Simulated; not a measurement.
# What other settings do to the phonons of AgHPt (built on the sites of a database entry of LiHPd), part 2 of 2

Wanted: the effect of changed and faulty phonon settings on AgHPt (built on the sites of a database entry of LiHPd).

DFT r2SCAN, scalar-relativistic, plane waves, PAW.

So far. Step 2 (Modes at Γ): Before it was imposed, the acoustic sum rule was missed by 8.7e-5 eV/Å². Small misses are needed for a sound result but don't prove that mesh and cutoff are converged. The lowest optical mode is imaginary, 461.6i cm⁻¹, so the energy falls along it.

The structure was built from a prototype and need not be the compound's stable phase.

### Step 4. Test: SCF threshold 1e-07 eV

The change under test: SCF threshold 1e-07 eV. Left out, the threshold of a response run is 1e-10 eV or tighter, since second derivatives need a tighter ground state than energies do; the typed value is looser. Against the base run the input also has a 2×2×2 q mesh.

Contents of input.yaml:

```yaml
crystal:
  lattice:
    - [2.7912040581, 0.0, 0.0]
    - [0.0, 2.7912040581, 0.0]
    - [0.0, 0.0, 4.5757372868]
  atoms:
    - { symbol: Ag, position: [0.5, 0.5, 0.5] }
    - { symbol: H, position: [0.5, 0.5, 0.0] }
    - { symbol: Pt, position: [0.0, 0.0, 0.0] }
kpoints:
  mp_grid: { grid: [16, 16, 12] }
hamiltonian:
  xc: r2scan
scf:
  occupations: { method: methfessel_paxton, width: 0.2 }
  convergence: { dr2_threshold: 1.0e-07 }
output:
  eigenvalues: true
phonons:
  method: dfpt
  qmesh: [2, 2, 2]
  temperatures: { t_max: 1000, t_step: 50 }
  qpath:
    path:
      - [[0.0, 0.0, 0.0], [0.0, 0.5, 0.0], [0.5, 0.5, 0.0], [0.0, 0.0, 0.0], [0.0, 0.0, 0.5], [0.0, 0.5, 0.5], [0.5, 0.5, 0.5], [0.0, 0.0, 0.5]]
      - [[0.0, 0.5, 0.0], [0.0, 0.5, 0.5]]
      - [[0.5, 0.5, 0.0], [0.5, 0.5, 0.5]]
    npoints: 10
```

Command:

```sh
$ dft run input.yaml --threads 8 --pin off --max-ram 14336MiB --backend cpu --events-out ev --progress --plain --runs-dir out
```

Numbers of over 12 decimals in the logs are rounded to 6 here.

What it wrote:

```text
Engine: dft, aarch64-unknown-linux-gnu
Pseudopotentials: kind: paw
Pseudopotential: Ag, paw, valence charge 19, recommended cutoff 500 eV (meta_gga), Ag.paw
Pseudopotential: H, paw, valence charge 1, recommended cutoff 500 eV (meta_gga), H.paw
Pseudopotential: Pt, paw, valence charge 18, recommended cutoff 500 eV (meta_gga), Pt.paw
Functional definition: r2SCAN
  parameter k0 = 0.174
  parameter k1 = 0.065
  parameter a1 = 4.9479
  exchange = r2scan_x(k0 = k0, k1 = k1, a1 = a1)
  correlation = r2scan_c
Crystal: 3 atoms, lattice volume = 35.649 Å³
Basis set: ecut = 500 eV, 873 PW (Γ), exchange–correlation on 120×120×180 points (125 copies of the dense FFT grid, shifted against one another)
Bands: 23, of which v1, the nominal top of the filled ones, is band 19 counted from 1 (18 counted from 0)
Symmetry: 16 space group operations
k-points: 882 of 3072 (irreducible under 2 space group operations, time reversal used)
Non-local potential: Ag, projectors of the file, l = 0: 3, l = 1: 2, l = 2: 2, l = 3: 1
Non-local potential: H, projectors of the file, l = 0: 2, l = 1: 1
Non-local potential: Pt, projectors of the file, l = 0: 3, l = 1: 2, l = 2: 2, l = 3: 1
PAW form: soft (Blöchl's): semilocal exchange-correlation on the pseudo side does not see the compensation charge
PAW frozen core: Ag, regenerated for the run's functional (the file was generated under x = pbe(κ = 0.804, μ = 0.219515), c = pbe(β = 0.066725))
PAW frozen core: Pt, regenerated for the run's functional (the file was generated under x = pbe(κ = 0.804, μ = 0.219515), c = pbe(β = 0.066725))
PAW one-centre angular grid: Ag, 590 points (default); XC on 160 Gauss nodes
PAW one-centre angular grid: H, 302 points (default); XC on 160 Gauss nodes
PAW one-centre angular grid: Pt, 590 points (default); XC on 160 Gauss nodes
Initial density: superposition of atomic densities (neutral atoms: chi_scale 0, normalization atom), corrected by the library's trained network
Initial wavefunctions: pseudopotential atomic-orbital guess
Functional: x = r2scan, c = r2scan; τ floored in thin density (d = 2e-4 eV/Å³)
SCF iter   1: F=—  HF=-20156.649310 eV  |F-HF|=—  |Δ(HF+E_count)|=         —  Δρ=1.77e-2  dr2=1.27e-1  dr2_τ=1.71e-2  ethr=1.77e-3  ⟨swp⟩=4.8  Hψ=74459  notcnv=0
preconditioner: auto → Kerker (q_TF=auto, 2.757 Å⁻¹)  [metal: Δε(μ)=0.005 eV  Ē_g=10.329 eV  σ=0.200 eV  W_gap=0.02  n_scr=16 (ndim 8)  ℏωp=29.2 eV  f_vac=0.000  D(μ)=0.57/eV (n_scr^D=2)]
SCF iter   2: F=—  HF=-20156.628518 eV  |F-HF|=—  |Δ(HF+E_count)|=   2.08e-2  S|Δr|=    0.00e0  Δρ=8.38e-3  dr2=2.33e-2  dr2_τ=3.01e-3  ethr=3.35e-4  ⟨swp⟩=1.0  Hψ=27361  notcnv=0
SCF iter   3: F=—  HF=-20156.629925 eV  |F-HF|=—  |Δ(HF+E_count)|=   1.41e-3  S|Δr|=    0.00e0  Δρ=3.16e-3  dr2=4.61e-3  dr2_τ=1.19e-4  ethr=6.14e-5  ⟨swp⟩=1.9  Hψ=25838  notcnv=0
SCF iter   4: F=—  HF=-20156.629935 eV  |F-HF|=—  |Δ(HF+E_count)|=   9.93e-6  S|Δr|=    0.00e0  Δρ=8.31e-4  dr2=4.70e-4  dr2_τ=1.17e-5  ethr=1.21e-5  ⟨swp⟩=2.3  Hψ=27911  notcnv=0
SCF iter   5: F=—  HF=-20156.629959 eV  |F-HF|=—  |Δ(HF+E_count)|=   2.37e-5  S|Δr|=    0.00e0  Δρ=5.62e-4  dr2=1.05e-4  dr2_τ=5.78e-6  ethr=1.24e-6  ⟨swp⟩=2.0  Hψ=28801  notcnv=0
SCF iter   6: F=—  HF=-20156.629936 eV  |F-HF|=—  |Δ(HF+E_count)|=   2.27e-5  S|Δr|=    0.00e0  Δρ=1.86e-4  dr2=1.58e-5  dr2_τ=7.05e-7  ethr=2.77e-7  ⟨swp⟩=2.1  Hψ=31385  notcnv=0
SCF iter   7: F=—  HF=-20156.629958 eV  |F-HF|=—  |Δ(HF+E_count)|=   2.17e-5  S|Δr|=    0.00e0  Δρ=7.54e-5  dr2=2.54e-6  dr2_τ=1.26e-7  ethr=4.15e-8  ⟨swp⟩=2.0  Hψ=31427  notcnv=0  defer=3
SCF iter   8: F=—  HF=-20156.629958 eV  |F-HF|=—  |Δ(HF+E_count)|=   2.92e-7  S|Δr|=    0.00e0  Δρ=1.84e-5  dr2=1.02e-7  dr2_τ=4.61e-9  ethr=6.69e-9  ⟨swp⟩=2.0  Hψ=28838  notcnv=0  defer=3
SCF iter   9: F=-20156.629958 eV  HF=-20156.629958 eV  |F-HF|=2.06e-9  |Δ(HF+E_count)|=   5.29e-8  S|Δr|=    0.00e0  Δρ=3.20e-6  dr2=3.87e-9  dr2_τ=2.27e-10  ethr=2.63e-10  ⟨swp⟩=7.9  Hψ=116030  notcnv=0
the search or the solves at the SCF's close seem to have found levels that the self-consistency loop had missed (the run counts 3). By its estimate they hold under 1e-12 electrons; where the run keeps them, the occupations were computed again with them
SCF 1 converged in 9 iterations: F = -20156.629958 eV  dr2 = 3.87e-9
[...]
k-points: 315 of 3072
[...]
SCF 2 converged in 2 iterations: F = -20156.629958 eV  dr2 = 1.89e-9
phonons: the bands overlap, so this run is a metal and interpolates without the dipole-dipole term. If the crystal is really an insulator or semiconductor, its LO-TO splitting is missing
DFPT response loops at Γ: preconditioner auto → Kerker (q_TF=auto, 2.757 Å⁻¹) (partly filled bands, converged f_vac=0.000); β = 1.00, the filter's whole step (`scf.mixing.beta` (0.50) is not read by the response loops under this deck's `scf.mixing.preconditioner`; to damp them name `kerker` or `kerker_dos`, under which they read `scf.mixing.beta`, and type it under 1.00, their step now; both keys bind the ground state too); Broyden in place of MSR1
```

Run time: 3.8 min. Hardware: 8 threads of Arm Neoverse V2, shared host; peak memory 2.6 GiB.

The run was cut off at the time limit after its SCF cycle had converged; no result of it is taken.

### Step 5. What came out

| Property | Result |
| --- | --- |
| highest optical mode at the zone centre (no LO-TO term), base | 668 cm⁻¹ |
| lowest optical zone-centre mode, base | -462 cm⁻¹ |

With finite displacements and a typed displacement of 0.3 Å in place of linear response, the modes at Γ move by up to 4.8 cm⁻¹, and the result is not to be trusted. The program judged the typed step too long and went on with 0.0375 Å, as its log says. With SCF threshold 1e-07 eV the run was stopped at its time limit after 229 s, which says nothing on the setting. The base run itself has imaginary modes: it ran to its end, but the structure is not a minimum. With no gap, or one that is small against the smearing, the frequencies hang on the k mesh and the smearing, most of all near Kohn anomalies. Spin-orbit coupling is left out, which can matter for the heavy elements here. The starting cell was built on a prototype and not taken from a measurement, so the phase need not exist. These are harmonic frequencies at zero temperature: anharmonic shifts, linewidths and thermal expansion are left out.

[Logs are printed without paths, hosts, clocks, repeated set-up lines and the standing remarks that a program may print on its own settings, such as how far it seeks lower states.]

[Hosts, paths, dates, database ids (printed as entryN), source tags and the programs' standing remarks are cut or masked in the printed files.]
